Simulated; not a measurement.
## 1 ML Co on Ru(0001), fcc site, 1 substrate layers: which magnetic order is lowest

Does 1 ML Co on Ru(0001), fcc site, 1 substrate layers prefer parallel or opposed moments?

Calculated with an electronic-structure code; PBE; plane-wave spin-polarised DFT, collinear, PAW, self-consistent single point; PAW set soft_1.

### 1. Starting point

The cell holds 2 atoms: 1 Ru and 1 Co. Cell: a = 2.706 Å, b = 2.706 Å, c = 16.082 Å, α = 90.0°, β = 90.0°, γ = 120.0°. pseudomorphic film on the measured substrate lattice, hard-sphere layer spacings, unrelaxed, 14 A of vacuum. Vacuum lies along c.

### 2. Start 1: ferro +

A self-consistent run from these starting moments shows which magnetic state they lead to.

All moments start parallel, the simplest order.

input.yaml reads:

```yaml
crystal:
  lattice:
    - [2.7058, 0.0, 0.0]
    - [-1.3529, 2.343292, 0.0]
    - [0.0, 0.0, 16.081979]
  atoms:
    - { symbol: Ru, position: [0.0, 0.0, 0.43527] }
    - { symbol: Co, position: [0.666667, 0.333333, 0.56473], spin: 2.0 }
magnetization:
  spin_polarized: true
kpoints:
  mp_grid: { grid: [18, 18, 1] }
hamiltonian:
  xc: pbe
  pseudopotentials: { kind: paw, paw: { folder: soft_1 } }
scf:
  occupations: { method: fermi_dirac, width: 0.1 }
  lower_state_search: "off"
checkpoint:
  write: ground.run
  compress: false
  write_wavefunctions: false
  write_every: 100000
```

Started as:

```
$ dft run input.yaml --threads 4 --pin off --max-ram 8192MiB --backend cpu --events-out ev --progress --plain --runs-dir out
```

Numbers of over 12 decimals in the logs are rounded to 6 here.

Log:

```text
Warning: the atoms were moved onto the symmetric positions of the space group found under crystal.symmetry.tolerance 1.0e-5 (fractional; no operation is sought that the atoms, as they stand in a round, miss by more than twice it, and no atom is moved by as much as it), and the run uses the moved positions. Before a round's move an operation carried an atom to 1.35e-6 Å from where it should land, the largest such dist [...]
Engine: dft, x86_64-unknown-linux-gnu
Pseudopotentials: kind: paw
Pseudopotential: Ru, paw, valence charge 16, recommended cutoff 420 eV (normal), soft_1/Ru.paw
Pseudopotential: Co, paw, valence charge 17, recommended cutoff 420 eV (normal), soft_1/Co.paw
Functional definition: PBE
  parameter kappa = 0.804
  parameter beta = 0.066725
  exchange = pbe_x(kappa = kappa, mu = beta*pi^2/3)
  correlation = pbe_c(beta = beta)
Crystal: 2 atoms, lattice volume = 101.967 Å³
Basis set: ecut = 420 eV, 2015 PW (Γ)
Bands: 22, of which v1, the nominal top of the filled ones, is band 17 counted from 1 (16 counted from 0)
Symmetry: 6 space group operations
Space group: P3m1 (ITA 156), of the structure as read, at distance tolerance 4.7e-5 Å
Magnetic group: BNS 156.49 (UNI 1279), of the structure as read, at distance tolerance 4.7e-5 Å
k-points: 37 of 324 (time reversal used)
Non-local potential: Ru, projectors of the file, l = 0: 3, l = 1: 2, l = 2: 2, l = 3: 1
Non-local potential: Co, projectors of the file, l = 0: 3, l = 1: 2, l = 2: 3, l = 3: 1
PAW form: soft (Blöchl's): semilocal exchange-correlation on the pseudo side does not see the compensation charge
PAW one-centre angular grid: Ru, 590 points (default); XC on 64 Gauss nodes
PAW one-centre angular grid: Co, 590 points (default); XC on 64 Gauss nodes
Initial density: superposition of atomic densities (neutral atoms: chi_scale 0, normalization atom)
Starting moments: Σ|m| = 2 μB on 1 of 2 sites
Initial wavefunctions: pseudopotential atomic-orbital guess
Functional: x = pbe(κ = 0.804, μ = 0.219515), c = pbe(β = 0.066725)
SCF iter   1: F=—  HF=-11006.072178 eV  |F-HF|=—  |Δ(HF+E_count)|=         —  Δρ=1.64e-1 (↑5.46e-2 ↓1.64e-1)  dr2=9.06e1  dr2_m=3.94e0  M=0.495 μB ∫|m|=0.530 μB  β_m=0.30  ethr=3.10e-3  ⟨swp⟩=7.6  Hψ=8640  notcnv=0
preconditioner: auto → LDOS  [metal: Δε(μ)=0.014 eV  Ē_g=6.531 eV  σ=0.100 eV  W_gap=0.03  n_scr=10 (ndim 8)  ℏωp=15.2 eV  f_vac=0.625  D(μ)=2.61/eV (n_scr^D=10)]
spin=Collinear: LDOS preconditioning applied to the charge; magnetization (m = ρ↑ − ρ↓) channel mixes plain (no charge-response kernel on spin).
SCF iter   2: F=—  HF=-11003.862557 eV  |F-HF|=—  |Δ(HF+E_count)|=    2.21e0  Δρ=9.76e-2 (↑4.21e-2 ↓9.76e-2)  dr2=4.83e1  dr2_m=9.99e-1  M=0.679 μB ∫|m|=0.742 μB  β_m=0.30  ethr=3.10e-3  ⟨swp⟩=2.7  Hψ=3291  notcnv=0
SCF iter   3: F=—  HF=-11002.735061 eV  |F-HF|=—  |Δ(HF+E_count)|=    1.13e0  Δρ=5.95e-2 (↑2.14e-2 ↓5.95e-2)  dr2=6.48e0  dr2_m=6.97e-1  M=1.756 μB ∫|m|=1.822 μB  β_m=1.00  ethr=3.10e-3  ⟨swp⟩=3.4  Hψ=3553  notcnv=0
SCF iter   4: F=—  HF=-11002.563232 eV  |F-HF|=—  |Δ(HF+E_count)|=   1.72e-1  Δρ=4.01e-2 (↑1.20e-2 ↓4.01e-2)  dr2=4.95e0  dr2_m=2.63e-1  M=1.348 μB ∫|m|=1.486 μB  β_m=0.30  ethr=3.10e-3  ⟨swp⟩=2.4  Hψ=3310  notcnv=0
SCF iter   5: F=—  HF=-11002.569489 eV  |F-HF|=—  |Δ(HF+E_count)|=   6.26e-3  Δρ=2.33e-2 (↑7.98e-3 ↓2.33e-2)  dr2=1.45e0  dr2_m=1.20e-1  M=1.870 μB ∫|m|=1.990 μB  β_m=1.00  ethr=3.10e-3  ⟨swp⟩=2.1  Hψ=2005  notcnv=0
SCF iter   6: F=—  HF=-11002.564653 eV  |F-HF|=—  |Δ(HF+E_count)|=   4.84e-3  Δρ=1.64e-2 (↑8.86e-3 ↓1.64e-2)  dr2=1.29e0  dr2_m=2.26e-2  M=1.988 μB ∫|m|=2.128 μB  β_m=1.00  ethr=3.10e-3  ⟨swp⟩=2.0  Hψ=2229  notcnv=0
SCF iter   7: F=—  HF=-11002.579102 eV  |F-HF|=—  |Δ(HF+E_count)|=   1.44e-2  Δρ=5.37e-3 (↑5.37e-3 ↓1.57e-3)  dr2=9.89e-2  dr2_m=4.26e-3  M=1.949 μB ∫|m|=2.107 μB  β_m=0.30  ethr=3.10e-3  ⟨swp⟩=2.3  Hψ=1866  notcnv=0
Mixer restart at iter 7: flushing history
spin-set hold released at iteration 7 (site moments contracting): the magnetisation degrees of freedom join the quasi-Newton model from the next iteration; the mixer history was flushed
SCF iter   8: F=—  HF=-11002.627536 eV  |F-HF|=—  |Δ(HF+E_count)|=   4.84e-2  Δρ=3.33e-3 (↑3.33e-3 ↓3.02e-3)  dr2=9.64e-2  dr2_m=7.95e-4  M=1.987 μB ∫|m|=2.150 μB  β_m=0.60  ethr=3.00e-4  ⟨swp⟩=1.8  Hψ=2164  notcnv=0
SCF iter   9: F=—  HF=-11002.681995 eV  |F-HF|=—  |Δ(HF+E_count)|=   5.45e-2  Δρ=6.94e-3 (↑2.20e-3 ↓6.94e-3)  dr2=1.11e-1  dr2_m=1.13e-2  M=2.124 μB ∫|m|=2.311 μB  β_m=0.82  ethr=2.92e-4  ⟨swp⟩=2.2  Hψ=2997  notcnv=0
SCF iter  10: F=—  HF=-11002.680672 eV  |F-HF|=—  |Δ(HF+E_count)|=   1.32e-3  Δρ=1.75e-3 (↑1.60e-3 ↓1.75e-3)  dr2=3.20e-2  dr2_m=1.14e-3  M=2.134 μB ∫|m|=2.328 μB  β_m=0.91  ethr=2.92e-4  ⟨swp⟩=1.1  Hψ=1771  notcnv=0
SCF iter  11: F=—  HF=-11002.684296 eV  |F-HF|=—  |Δ(HF+E_count)|=   3.62e-3  Δρ=3.53e-3 (↑2.59e-3 ↓3.53e-3)  dr2=2.51e-2  dr2_m=3.16e-4  M=2.152 μB ∫|m|=2.352 μB  β_m=0.64  ethr=9.71e-5  ⟨swp⟩=2.4  Hψ=2533  notcnv=0
SCF iter  12: F=—  HF=-11002.681591 eV  |F-HF|=—  |Δ(HF+E_count)|=   2.71e-3  Δρ=4.91e-4 (↑4.91e-4 ↓4.29e-4)  dr2=3.92e-4  dr2_m=1.56e-4  M=2.135 μB ∫|m|=2.333 μB  β_m=0.59  ethr=7.61e-5  ⟨swp⟩=2.0  Hψ=2479  notcnv=0
SCF iter  13: F=—  HF=-11002.681613 eV  |F-HF|=—  |Δ(HF+E_count)|=   2.28e-5  Δρ=3.31e-4 (↑2.64e-4 ↓3.31e-4)  dr2=3.95e-5  dr2_m=7.66e-5  M=2.136 μB ∫|m|=2.335 μB  β_m=0.80  ethr=1.19e-6  ⟨swp⟩=2.9  Hψ=2883  notcnv=0
SCF iter  14: F=—  HF=-11002.681676 eV  |F-HF|=—  |Δ(HF+E_count)|=   6.28e-5  Δρ=2.28e-4 (↑2.28e-4 ↓2.06e-4)  dr2=3.09e-5  dr2_m=3.40e-5  M=2.143 μB ∫|m|=2.342 μB  β_m=0.90  ethr=1.20e-7  ⟨swp⟩=2.1  Hψ=2413  notcnv=0
SCF iter  15: F=—  HF=-11002.681723 eV  |F-HF|=—  |Δ(HF+E_count)|=   4.64e-5  Δρ=1.12e-4 (↑7.89e-5 ↓1.12e-4)  dr2=2.11e-5  dr2_m=4.49e-6  M=2.158 μB ∫|m|=2.357 μB  β_m=0.85  ethr=9.35e-8  ⟨swp⟩=2.3  Hψ=2750  notcnv=0
SCF iter  16: F=—  HF=-11002.681725 eV  |F-HF|=—  |Δ(HF+E_count)|=   2.88e-6  Δρ=3.54e-5 (↑2.24e-5 ↓3.54e-5)  dr2=8.66e-7  dr2_m=5.64e-7  M=2.164 μB ∫|m|=2.362 μB  β_m=0.87  ethr=6.40e-8  ⟨swp⟩=2.1  Hψ=2400  notcnv=0
SCF iter  17: F=—  HF=-11002.681726 eV  |F-HF|=—  |Δ(HF+E_count)|=   9.66e-7  Δρ=2.14e-5 (↑1.05e-5 ↓2.14e-5)  dr2=1.04e-6  dr2_m=1.37e-7  M=2.165 μB ∫|m|=2.363 μB  β_m=0.94  ethr=2.62e-9  ⟨swp⟩=2.8  Hψ=3251  notcnv=0
SCF iter  18: F=—  HF=-11002.681727 eV  |F-HF|=—  |Δ(HF+E_count)|=   1.01e-7  Δρ=1.14e-5 (↑4.47e-6 ↓1.14e-5)  dr2=4.03e-7  dr2_m=2.44e-8  M=2.166 μB ∫|m|=2.363 μB  β_m=0.88  ethr=2.62e-9  ⟨swp⟩=1.5  Hψ=1956  notcnv=0
SCF iter  19: F=-11002.681726 eV  HF=-11002.681727 eV  |F-HF|=6.43e-8  |Δ(HF+E_count)|=   8.41e-9  Δρ=5.66e-6 (↑4.50e-6 ↓5.66e-6)  dr2=8.29e-8  dr2_m=3.82e-9  M=2.166 μB ∫|m|=2.363 μB  ethr=3.03e-10  ⟨swp⟩=1.4  Hψ=3880  notcnv=0
SCF 1 converged in 19 iterations: F = -11002.681726 eV  dr2 = 8.29e-8
  greatest PAW one-centre occupation: 1.001 electrons in one spin orbital (limit 2), on the Co atom at site 1 (counted from 0), in its partial waves of l = 1
SCF converged after 19 iterations
Magnetization: 2.1656 μB (17.5828 up, 15.4172 down)
Absolute magnetization: 2.3639 μB (∫|ρ↑−ρ↓|, with the PAW one-centre terms)
Spin contamination: 0.1498 ħ² per cell (⟨S²⟩ above its minimum at these occupations)
Per-site moments (μB) at R_I (Å): [(0.288546, 1.073694), (1.912917, 1.073694)]
Free energy (F): -11002.681726 eV
Harris-Foulkes:  -11002.681727 eV  (|F-HF|=6.43e-8)
Internal energy: -11002.566024 eV  (E = F + TS)
E sigma→0 (E₀):  -11002.623875 eV
Entropy (-TS):   -0.115702 eV (-57.851 meV/atom)
Fermi energy:    1.439046 eV
--- Per-component energies (eV) ---
  E_band       = -929.720214
  E_kinetic    = 743.266420
  E_local      = -28504.670810  (includes V_loc(G=0)·N_el)
  E_nonlocal   = 850.843150
  E_hartree    = 13575.172380
  E_xc         = -256.917340
  E_vxc        = -326.388961  (∫ρ·V_xc dr)
  E_paw        = -5074.838641  (= ΣΔE_a)
  E_vpaw       = -843.136729  (= ΣTr[D̂ρ^β])
  E_aug_tail   = 0.000625  (compensation charges beyond the density's cutoff)
  E_ewald      = 7664.578192
  E_smearing   = -0.115702  (= −TS)
  E_closure    = 0.000000  (closes the sum)
  Σ components = -11002.681726   (vs F -11002.681726, Δ=0.00e0)
```

Wall time 9.5 s (4 threads of Intel Xeon Platinum 8259CL at 2.50GHz (Skylake/Cascade Lake), shared host); peak memory 0.54 GiB.

The column dr2 measures how far the density is from self-consistency, as an energy; F and HF (Harris–Foulkes) agree once it is small.

Site moment by atom:

```
atom  site moment (μB)
 Ru1              0.29
 Co2              1.91
```

The run ends ferromagnetic, with moments up to 1.91 μB.

### 3. Start 2: antiferro q=(0,1/2,0) +−

Wavevectors q are in fractions of the reciprocal vectors of the first cell as typed.

Opposed moments come next; the k mesh has the same density, so that energies compare.

The cell is doubled to 4 atoms to hold this order.

input.yaml, the sections that differ from step 2:

```yaml
crystal:
  lattice:
    - [2.7058, 0.0, 0.0]
    - [-2.7058, 4.686584, 0.0]
    - [0.0, 0.0, 16.081979]
  atoms:
    - { symbol: Ru, position: [0.0, 0.0, 0.43527] }
    - { symbol: Ru, position: [0.0, 0.5, 0.43527] }
    - { symbol: Co, position: [0.666667, 0.1666665, 0.56473], spin: 2.0 }
    - { symbol: Co, position: [0.666667, 0.6666665, 0.56473], spin: -2.0 }
kpoints:
  mp_grid: { grid: [18, 9, 1] }
# magnetization, hamiltonian, scf, checkpoint: as in step 2
```

Log:

```text
[...]
Crystal: 4 atoms, lattice volume = 203.935 Å³
Basis set: ecut = 420 eV, 3983 PW (Γ)
Bands: 42, of which v1, the nominal top of the filled ones, is band 33 counted from 1 (32 counted from 0)
Symmetry: 2 space group operations
[...]
k-points: 50 of 162 (time reversal used)
[...]
Starting moments: Σ|m| = 4 μB on 2 of 4 sites
Starting magnetic order: antiferromagnet; a translation exchanges its spin sublattices: spin-degenerate at every k-point
[...]
SCF iter   1: F=—  HF=-22012.166348 eV  |F-HF|=—  |Δ(HF+E_count)|=         —  Δρ=1.23e-1 (↑1.23e-1 ↓1.23e-1)  dr2=1.84e2  dr2_m=8.07e0  M=0.000 μB ∫|m|=0.943 μB  β_m=0.30  ethr=3.10e-3  ⟨swp⟩=10.0  Hψ=10365  notcnv=0  defer=2
[...]
SCF iter  17: F=—  HF=-22005.103022 eV  |F-HF|=—  |Δ(HF+E_count)|=   4.56e-4  Δρ=1.50e-3 (↑1.50e-3 ↓1.50e-3)  dr2=3.43e-2  dr2_m=6.16e-4  M=0.000 μB ∫|m|=3.665 μB  β_m=0.30  ethr=3.99e-8  ⟨swp⟩=2.2  Hψ=3874  notcnv=0  defer=5
[...]
spin-set hold released at iteration 17 (site moments' squared step at or under half its running peak, from the soft ceiling on): the magnetisation degrees of freedom join the quasi-Newton model from the next iteration; the mixer history was flushed
SCF iter  18: F=—  HF=-22005.104203 eV  |F-HF|=—  |Δ(HF+E_count)|=   1.18e-3  Δρ=1.43e-3 (↑1.43e-3 ↓1.43e-3)  dr2=3.04e-2  dr2_m=8.73e-4  M=0.000 μB ∫|m|=3.677 μB  β_m=0.32  ethr=3.99e-8  ⟨swp⟩=2.5  Hψ=4078  notcnv=0  defer=5
[...]
SCF iter  27: F=-22005.105412 eV  HF=-22005.105412 eV  |F-HF|=8.94e-9  |Δ(HF+E_count)|=   7.22e-8  Δρ=2.93e-6 (↑2.93e-6 ↓2.93e-6)  dr2=1.03e-8  dr2_m=1.17e-8  M=0.000 μB ∫|m|=3.693 μB  ethr=1.52e-10  ⟨swp⟩=1.2  Hψ=4443  notcnv=0
SCF 1 converged in 27 iterations: F = -22005.105412 eV  dr2 = 1.03e-8
[...]
SCF converged after 27 iterations
Magnetization: 0.0000 μB (33.0000 up, 33.0000 down)
Absolute magnetization: 3.7046 μB (∫|ρ↑−ρ↓|, with the PAW one-centre terms)
[...]
Per-site moments (μB) at R_I (Å): [(-0.00999268, 1.073694), (0.00999268, 1.073694), (1.647731, 1.073694), (-1.647731, 1.073694)]
Free energy (F): -22005.105412 eV
[...]
Internal energy: -22004.818263 eV  (E = F + TS)
E sigma→0 (E₀):  -22004.961837 eV
Entropy (-TS):   -0.287149 eV (-71.787 meV/atom)
Fermi energy:    1.480647 eV
[...]
```

It took 19 s on 4 threads; peak memory 0.84 GiB.

Site moment by atom:

```
atom  site moment (μB)
 Ru1             -0.01
 Ru2              0.01
 Co3              1.65
 Co4             -1.65
```

The run ends antiferromagnetic, with moments up to 1.65 μB, 64.5 meV an atom above the first run in free energy.

### 4. Ranking

Lowest of the starts tried; no proof of the ground state. Ranking, by row:

```
             typed order        final state  order kept  energy over the lowest (meV an atom)  energy (meV a magnetic atom)  largest moment (μB)  net moment (μB a cell)  atoms
                 ferro +      ferromagnetic         yes                                     0                             0                1.913                   2.166      2
antiferro q=(0,1/2,0) +-  antiferromagnetic         yes                                 64.51                           129                1.648                       0      4
```

### 5. Results

```
lowest state found                : ferromagnetic (typed ferro +)
largest site moment in that state : 1.91 μB
net moment a cell in that state   : 2.17 μB
next state                        : antiferromagnetic, 129 meV a magnetic atom higher
```

Of the runs that finished, the ferromagnetic state from the start «ferro +» lies lowest, with moments up to 1.91 μB, 129 meV a magnetic atom below the next, an antiferromagnetic state. The moment on Co2 and its copies runs from 1.65 to 1.91 μB over the orders, a modest change.

What this leaves open: Only free energies at a smearing of 0.1 eV are compared; with states at the Fermi level the differences shift at zero width. Only 2 distinct collinear end states were compared; further patterns, canted and longer-period orders are not in the ranking. The program's own search for lower states was off in the run that this rests on.

[Logs and program files are shortened in this print: banners, set-up blocks, solver, clock and traceback lines can be left out without a mark of their own.]

[Logs are printed without paths, hosts, clocks, repeated set-up lines and the standing remarks that a program may print on its own settings, such as how far it seeks lower states.]

[Hosts, paths, dates, database ids (printed as entryN), source tags and the programs' standing remarks are cut or masked in the printed files.]

[Where a cell is said to come from a database of computed structures, the database is the Materials Project.]
